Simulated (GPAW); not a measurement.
# Collinear magnetic orders of MnGa5P6 (GaP24x311 Mn2 nn) with GPAW

Does MnGa5P6 (GaP24x311 Mn2 nn) prefer parallel or opposed moments, or none?

Main program and level: GPAW 26.7.0; PBE; plane waves with GPAW's PAW setups, scalar-relativistic.

### 1. The structure

It takes space group P222_1 (No. 17, orthorhombic). Conventional cell: a = 5.451 Å, b = 16.353 Å, c = 5.451 Å, α = 90.00°, β = 90.00°, γ = 90.00°. Nearest to Mn lie 4 P at 2.36 Å. P has 1 Mn at 2.36 Å and 3 Ga at 2.36 Å nearest. Nearest to Ga lie 4 P at 2.36 Å. P has 4 Ga at 2.36 Å nearest. Ga has 4 P at 2.36 Å nearest. substitutional dopants on the host's lattice, its constants typed without a cited source, atoms not relaxed. Farther neighbours are not listed.

The cell is a made-up one and need not be a known phase.

### 2. Order 1, typed as ferro ++

The parallel start comes first: it fits the smallest cell, keeps the most symmetry and shows whether parallel moments form.

File order1.py:

```python
import json
import numpy as np
from ase import Atoms
from ase.parallel import paropen, parprint
from gpaw import GPAW

atoms = Atoms(['Mn', 'P', 'Ga', 'P', 'Ga', 'P', 'Ga', 'P', 'Ga', 'P', 'Ga', 'P', 'Ga', 'P', 'Ga', 'P', 'Ga', 'P', 'Ga', 'P', 'Mn', 'P', 'Ga', 'P'],
    cell=[[16.353, 0.0, 0.0],
         [0.0, 5.451, 0.0],
         [0.0, 0.0, 5.451]],
    scaled_positions=[[0.0, 0.0, 0.0],
         [0.083333, 0.25, 0.25],
         [0.0, 0.5, 0.5],
         [0.083333, 0.75, 0.75],
         [0.166667, 0.0, 0.5],
         [0.25, 0.25, 0.75],
         [0.166667, 0.5, 0.0],
         [0.25, 0.75, 0.25],
         [0.333333, 0.0, 0.0],
         [0.416667, 0.25, 0.25],
         [0.333333, 0.5, 0.5],
         [0.416667, 0.75, 0.75],
         [0.5, 0.0, 0.5],
         [0.583333, 0.25, 0.75],
         [0.5, 0.5, 0.0],
         [0.583333, 0.75, 0.25],
         [0.666667, 0.0, 0.0],
         [0.75, 0.25, 0.25],
         [0.666667, 0.5, 0.5],
         [0.75, 0.75, 0.75],
         [0.833333, 0.0, 0.5],
         [0.916667, 0.25, 0.75],
         [0.833333, 0.5, 0.0],
         [0.916667, 0.75, 0.25]],
    pbc=True,
    magmoms=[4.5, 0.0, 0.0, 0.0, 0.0, 0.0, 0.0, 0.0, 0.0, 0.0, 0.0, 0.0, 0.0, 0.0, 0.0, 0.0, 0.0, 0.0, 0.0, 0.0, 4.5, 0.0, 0.0, 0.0])
atoms.calc = GPAW(mode={'name': 'pw', 'ecut': 450},
    xc='PBE',
    kpts={'size': (2, 5, 5), 'gamma': True},
    occupations={'name': 'fermi-dirac', 'width': 0.05},
    convergence={'density': 1e-05, 'energy': 1e-05},
    maxiter=200,
    mixer={'name': 'pulay', 'beta': 0.05, 'nmaxold': 6, 'weight': 50},
    symmetry={'tolerance': 1e-4},
    txt='order1.txt')
e = atoms.get_potential_energy(force_consistent=True)
res = {'free_energy': e, 'energy_sigma0': atoms.get_potential_energy(), 'fermi_energy': atoms.calc.get_fermi_level()}
res['moments'] = atoms.get_magnetic_moments().tolist()
res['total'] = atoms.get_magnetic_moment()
parprint('site moments (muB):', np.round(res['moments'], 3))
parprint(f"total moment: {res['total']:.3f} muB")
parprint(f'free energy: {e:.6f} eV')
atoms.calc.write('order1.gpw')
with paropen('results.json', 'w') as f:
    json.dump(res, f)
```

Started as:

```sh
> OMP_NUM_THREADS=1 mpirun -n 4 gpaw python order1.py > order1.log
```

Numbers of over 12 decimals in the logs are rounded to 6 here.

The program printed:

```text
site moments (muB): [ 3.474e+00 -1.700e-02  5.100e-02 -1.700e-02  1.700e-02  4.000e-03
  1.600e-02  4.000e-03  3.000e-03  1.000e-03  1.000e-03  1.000e-03
  3.000e-03  4.000e-03  1.000e-03  4.000e-03  1.700e-02 -1.700e-02
  1.600e-02 -1.700e-02  3.474e+00 -5.200e-02  5.100e-02 -5.200e-02]
total moment: 7.970 muB
free energy: -119.774817 eV

--- order1.txt ---
Input parameters:
  mode=PW(ecut=450),
  convergence={'density': 1e-05, 'energy': 1e-05},
  kpts=MonkhorstPack(size=(2, 5, 5), gamma=True),
  maxiter=200,
  mixer=Pulay(name='pulay', nmaxold=6, beta=0.05, weight=50, sigma=0.015, g_ss=None),
  occupations=Occupations(name='fermi-dirac', width=0.05),
  symmetry=Symmetry(tolerance=0.0001),
  xc=XC(name='PBE')

Diagonalizing LCAO Hamiltonian
Converting LCAO to pw mode
    .---------------------------------------.
   /|                                       |
  / |  P            P            P          |
 *  |                                       |
 |  |       P            P            P     |
 |Ga|           Ga           Ga             |
 |  |        P             P            P   |
 |  .P--Ga--------P--Ga---------P-Mn--------.
 | /                                       /
 |/      Ga            Ga           Ga    /
 Mn-----------Ga------------Ga-----------*

Atoms  # Å, Bohr magnetons
|    | symbol |         x |        y |        z |    initial magnetic moments |
|----|--------|-----------|----------|----------|-----------------------------|
|  0 |     Mn |  0.000000 | 0.000000 | 0.000000 | ( 0.0000,  0.0000,  4.5000) |
|  1 |      P |  1.362745 | 1.362750 | 1.362750 | ( 0.0000,  0.0000,  0.0000) |
|  2 |     Ga |  0.000000 | 2.725500 | 2.725500 | ( 0.0000,  0.0000,  0.0000) |
|  3 |      P |  1.362745 | 4.088250 | 4.088250 | ( 0.0000,  0.0000,  0.0000) |
|  4 |     Ga |  2.725505 | 0.000000 | 2.725500 | ( 0.0000,  0.0000,  0.0000) |
|  5 |      P |  4.088250 | 1.362750 | 4.088250 | ( 0.0000,  0.0000,  0.0000) |
|  6 |     Ga |  2.725505 | 2.725500 | 0.000000 | ( 0.0000,  0.0000,  0.0000) |
|  7 |      P |  4.088250 | 4.088250 | 1.362750 | ( 0.0000,  0.0000,  0.0000) |
|  8 |     Ga |  5.450995 | 0.000000 | 0.000000 | ( 0.0000,  0.0000,  0.0000) |
|  9 |      P |  6.813755 | 1.362750 | 1.362750 | ( 0.0000,  0.0000,  0.0000) |
| 10 |     Ga |  5.450995 | 2.725500 | 2.725500 | ( 0.0000,  0.0000,  0.0000) |
| 11 |      P |  6.813755 | 4.088250 | 4.088250 | ( 0.0000,  0.0000,  0.0000) |
| 12 |     Ga |  8.176500 | 0.000000 | 2.725500 | ( 0.0000,  0.0000,  0.0000) |
| 13 |      P |  9.539245 | 1.362750 | 4.088250 | ( 0.0000,  0.0000,  0.0000) |
| 14 |     Ga |  8.176500 | 2.725500 | 0.000000 | ( 0.0000,  0.0000,  0.0000) |
| 15 |      P |  9.539245 | 4.088250 | 1.362750 | ( 0.0000,  0.0000,  0.0000) |
| 16 |     Ga | 10.902005 | 0.000000 | 0.000000 | ( 0.0000,  0.0000,  0.0000) |
| 17 |      P | 12.264750 | 1.362750 | 1.362750 | ( 0.0000,  0.0000,  0.0000) |
| 18 |     Ga | 10.902005 | 2.725500 | 2.725500 | ( 0.0000,  0.0000,  0.0000) |
| 19 |      P | 12.264750 | 4.088250 | 4.088250 | ( 0.0000,  0.0000,  0.0000) |
| 20 |     Mn | 13.627495 | 0.000000 | 2.725500 | ( 0.0000,  0.0000,  4.5000) |
| 21 |      P | 14.990255 | 1.362750 | 4.088250 | ( 0.0000,  0.0000,  0.0000) |
| 22 |     Ga | 13.627495 | 2.725500 | 0.000000 | ( 0.0000,  0.0000,  0.0000) |
| 23 |      P | 14.990255 | 4.088250 | 1.362750 | ( 0.0000,  0.0000,  0.0000) |

Unit cell  # Å
| periodic |         x |        y |        z |   lengths |    angles |
|----------|-----------|----------|----------|-----------|-----------|
|      yes | 16.353000 | 0.000000 | 0.000000 | 16.353000 | 90.000000 |
|      yes |  0.000000 | 5.451000 | 0.000000 |  5.451000 | 90.000000 |
|      yes |  0.000000 | 0.000000 | 5.451000 |  5.451000 | 90.000000 |

Number of symmetries: 2

BZ-sampling:
  Number of BZ points: 50
  Number of IBZ points: 26

  Monkhorst-Pack size: [2, 5, 5]
  Monkhorst-Pack shift: [0.25, 0.0, 0.0]

K-points  # in reciprocal-cell coordinates
|     |                                coordinates |     weight |
|-----|--------------------------------------------|------------|
|   0 | (  0.00000000,   0.00000000,   0.00000000) | 0.02000000 |
|   1 | (  0.00000000,   0.00000000,   0.20000000) | 0.04000000 |
|   2 | (  0.00000000,   0.00000000,   0.40000000) | 0.04000000 |
|   3 | (  0.00000000,   0.20000000,  -0.40000000) | 0.04000000 |
|   4 | (  0.00000000,   0.20000000,  -0.20000000) | 0.04000000 |
|   5 | (  0.00000000,   0.20000000,   0.00000000) | 0.04000000 |
|   6 | (  0.00000000,   0.20000000,   0.20000000) | 0.04000000 |
|   7 | (  0.00000000,   0.20000000,   0.40000000) | 0.04000000 |
|   8 | (  0.00000000,   0.40000000,  -0.40000000) | 0.04000000 |
|   9 | (  0.00000000,   0.40000000,  -0.20000000) | 0.04000000 |
| ... |                                            |            |
|  25 | (  0.50000000,   0.40000000,   0.40000000) | 0.04000000 |

Plane wave coefficients: 10581
Cutoff: 450.000000 eV

Spin-components: 2 (collinear spins)
Bands:           82
Projectors:      122
Spin-degeneracy: 1
Datatype:        complex128

Parallelization:
  kpt:    4
  domain: 1
  band:   1

Density:
  Valence electrons: 120.0
  Components: 2
  Grid points: [81 27 27]
  Charge: 0.0  # |e|

Potential:
  Grid points: [81 27 27]

species:
  Mn:
    name:    Manganese
    Z:       25.0
    valence: 15
    core:    10
    charge:  0.0  # [|e|]
    compensation charges:
      type: gauss
      rc: 0.38  # [Å]
      lmax: 2
    cutoffs:
      filter: 2.14  # [Å]
      core: 0.86  # [Å]
    projectors
    | kind |    occ | energy [eV] | rcut [Å] |
    |------|--------|-------------|----------|
    |   3s |  2.000 |     -85.859 |    1.275 |
    |   4s |  2.000 |      -5.106 |    1.275 |
    |   3p |  6.000 |     -54.597 |    1.281 |
    |   4p |  0.000 |      -1.371 |    1.281 |
    |   3d |  5.000 |      -6.771 |    1.138 |
    |    d |        |      20.441 |    1.138 |

    Using partial waves for Mn as LCAO basis

  P:
    name:    Phosphorus
    Z:       15.0
    valence: 5
    core:    10
    charge:  0.0  # [|e|]
    compensation charges:
      type: gauss
      rc: 0.30  # [Å]
      lmax: 2
    cutoffs:
      filter: 1.69  # [Å]
      core: 1.81  # [Å]
    projectors
    | kind |    occ | energy [eV] | rcut [Å] |
    |------|--------|-------------|----------|
    |   3s |  2.000 |     -13.968 |    0.953 |
    |   3p |  3.000 |      -5.506 |    0.953 |
    |    s |        |      13.244 |    0.953 |
    |    p |        |      21.705 |    0.953 |
    |    d |        |       0.000 |    0.953 |

    Using partial waves for P as LCAO basis

  Ga:
    name:    Gallium
    Z:       31.0
    valence: 3
    core:    28
    charge:  0.0  # [|e|]
    compensation charges:
      type: gauss
      rc: 0.37  # [Å]
      lmax: 2
    cutoffs:
      filter: 2.06  # [Å]
      core: 4.17  # [Å]
    projectors
    | kind |    occ | energy [eV] | rcut [Å] |
    |------|--------|-------------|----------|
    |   4s |  2.000 |      -8.945 |    1.164 |
    |   4p |  1.000 |      -2.580 |    1.164 |
    |    s |        |      18.266 |    1.164 |
    |    p |        |      24.631 |    1.164 |
    |    d |        |       0.000 |    1.164 |

    Using partial waves for Ga as LCAO basis

Reference energy: -703509.855339  # eV

eigensolver:
  PPCG
  Converge bands: occupied
  niter=2

density mixing:
  Pulay-Mixer
  Linear mixing parameters: 0.05
  Old densities: 6
  Fourier metric: weight=50, sigma=0.015

occupation numbers:
  Fermi-Dirac:
    width: 0.0500  # eV

poisson solver:
  ecut: 3600.000000  # eV

xc functional:
  name: PBE with 2 nearest neighbor stencil

convergence criteria:
- Maximum integral of absolute [dens]ity change: 1e-05 electrons / valence electron
- Maximum [total energy] change in last 3 cyles: 1e-05 eV / valence electron
- Maximum integral of absolute [eigenst]ate change: 4e-08 eV^2 / valence electron
maximum number of iterations: 200

SCF iterations
|iter     |      energy | eigst |  dens |  magmom |
|---------|-------------|-------|-------|---------|
|iter:   1|       0s | -121.216660 | +0.15 |       |  +9.0189|
|iter:   2|      28s | -121.079326 | -1.13 | -0.88 |  +8.9679|
|iter:   3|      59s | -119.998949 | -1.52 | -0.92 |  +8.7657|
|iter:   4|      88s | -119.968856 | -1.07 | -1.06 |  +8.2972|
|iter:   5|     118s | -119.801026 | -2.31 | -1.38 |  +8.3083|
|iter:   6|     148s | -119.992126 | -2.36 | -1.43 |  +8.0409|
|iter:   7|     178s | -119.788912 | -2.63 | -1.57 |  +8.1202|
|iter:   8|     208s | -119.769657 | -2.14 | -1.71 |  +7.9460|
|iter:   9|     237s | -119.761275 | -2.99 | -2.13 |  +7.9950|
|iter:  10|     267s | -119.758516 | -3.38 | -2.25 |  +7.9836|
[... 12 iterations left out ...]
|iter:  23|     618s | -119.760538c| -8.00c| -4.23 |  +7.9696|
|iter:  24|     632s | -119.760538c| -7.67c| -4.28 |  +7.9696|
|iter:  25|     645s | -119.760538c| -7.92c| -4.41 |  +7.9696|
|iter:  26|     659s | -119.760538c| -8.19c| -4.45 |  +7.9696|
|iter:  27|     673s | -119.760537c| -8.22c| -4.51 |  +7.9696|
|iter:  28|     687s | -119.760537c| -8.42c| -4.55 |  +7.9695|
|iter:  29|     701s | -119.760537c| -8.35c| -4.62 |  +7.9695|
|iter:  30|     716s | -119.760537c| -8.50c| -4.72 |  +7.9695|
|iter:  31|     731s | -119.760537c| -8.47c| -4.86 |  +7.9695|
|iter:  32|     745s | -119.760537c| -8.71c| -5.05c|  +7.9695|

Converged in 32 steps
Energy contributions relative to reference atoms: (reference = -703509.855339)

Energy contributions:
  Kinetic:         269.110612
  Coulomb:        -237.952161
  Zero:              0.439221
  External:          0.000000
  Xc:             -151.343929
  Entropy:          -0.028559
  Spinorbit:         0.000000
  ----------------------------
  Free energy:    -119.774817
  Extrapolated:   -119.760537

dipole moment: (-78.534007, -80.118427, -81.736442)  # |e|*Ang

Total magnetic moment: (0.000000, 0.000000, 7.969545)

Local magnetic moments
|        x |        y |         z |
|----------|----------|-----------|
| 0.000000 | 0.000000 |  3.473527 |  # Mn   0
| 0.000000 | 0.000000 | -0.017012 |  # P    1
| 0.000000 | 0.000000 |  0.051140 |  # Ga   2
| 0.000000 | 0.000000 | -0.017012 |  # P    3
| 0.000000 | 0.000000 |  0.017227 |  # Ga   4
| 0.000000 | 0.000000 |  0.003655 |  # P    5
| 0.000000 | 0.000000 |  0.016016 |  # Ga   6
| 0.000000 | 0.000000 |  0.003655 |  # P    7
| 0.000000 | 0.000000 |  0.003035 |  # Ga   8
| 0.000000 | 0.000000 |  0.000645 |  # P    9
| 0.000000 | 0.000000 |  0.000742 |  # Ga  10
| 0.000000 | 0.000000 |  0.000645 |  # P   11
| 0.000000 | 0.000000 |  0.003035 |  # Ga  12
| 0.000000 | 0.000000 |  0.003655 |  # P   13
| 0.000000 | 0.000000 |  0.000742 |  # Ga  14
| 0.000000 | 0.000000 |  0.003655 |  # P   15
| 0.000000 | 0.000000 |  0.017227 |  # Ga  16
| 0.000000 | 0.000000 | -0.017011 |  # P   17
| 0.000000 | 0.000000 |  0.016015 |  # Ga  18
| 0.000000 | 0.000000 | -0.017011 |  # P   19
| 0.000000 | 0.000000 |  3.473548 |  # Mn  20
| 0.000000 | 0.000000 | -0.051614 |  # P   21
| 0.000000 | 0.000000 |  0.051140 |  # Ga  22
| 0.000000 | 0.000000 | -0.051614 |  # P   23

Fermi level: 5.209
Eigenvalues  # (at kpt = [0.000, 0.000, 0.000])
| band index |      eig [eV] | occ [0-1] |      eig [eV] | occ [0-1] |
|------------|---------------|-----------|---------------|-----------|
|          0 |       -76.131 |     1.000 |       -72.287 |     1.000 |
|        ... |               |           |               |           |
|         52 |         2.933 |     1.000 |         3.873 |     1.000 |
|         53 |         2.934 |     1.000 |         4.346 |     1.000 |
|         54 |         3.066 |     1.000 |         4.477 |     1.000 |
|         55 |         3.361 |     1.000 |         4.515 |     1.000 |
|         56 |         3.492 |     1.000 |         5.227 |     0.410 |
|         57 |         3.828 |     1.000 |         5.433 |     0.011 |
|         58 |         3.975 |     1.000 |         5.786 |     0.000 |
|         59 |         4.288 |     1.000 |         5.936 |     0.000 |
|         60 |         4.336 |     1.000 |         6.007 |     0.000 |
|         61 |         4.594 |     1.000 |         6.061 |     0.000 |
|         62 |         4.677 |     1.000 |         6.408 |     0.000 |
|         63 |         5.773 |     0.000 |         6.458 |     0.000 |
|         64 |         5.836 |     0.000 |         6.676 |     0.000 |
|         65 |         5.992 |     0.000 |         6.713 |     0.000 |
|         66 |         6.611 |     0.000 |         7.065 |     0.000 |
|        ... |               |           |               |           |
|         81 |         8.844 |     0.000 |         9.097 |     0.000 |

No gap
No difference between direct/indirect transitions
```

It took 13 min on 4 MPI ranks of Arm Neoverse V1, shared host; peak memory 2.2 GiB; 52 min of CPU time.

Spin moment in the augmentation sphere by atom:

```
atom  spin moment in the augmentation sphere (μB)
 Mn1                                         3.47
  P2                                        -0.02
 Ga3                                         0.05
  P4                                        -0.02
 Ga5                                         0.02
  P6                                         0.00
 Ga7                                         0.02
  P8                                         0.00
 Ga9                                         0.00
 P10                                         0.00
Ga11                                         0.00
 P12                                         0.00
Ga13                                         0.00
 P14                                         0.00
Ga15                                         0.00
 P16                                         0.00
Ga17                                         0.02
 P18                                        -0.02
Ga19                                         0.02
 P20                                        -0.02
Mn21                                         3.47
 P22                                        -0.05
Ga23                                         0.05
 P24                                        -0.05
```

This step gave:

```yaml
magnetization: 7.970 μB
final_state: ferromagnetic
```

After 32 cycles the largest moment stands at 3.47 μB.

(Part 1 of 2 ends here.)

[Logs and program files are shortened in this print: banners, set-up blocks, solver, clock and traceback lines can be left out without a mark of their own.]

[Logs are printed without paths, hosts, clocks, repeated set-up lines and the standing remarks that a program may print on its own settings, such as how far it seeks lower states.]

[Hosts, paths, dates, database ids (printed as entryN), source tags and the programs' standing remarks are cut or masked in the printed files.]

[Where a cell is said to come from a database of computed structures, the database is the Materials Project.]
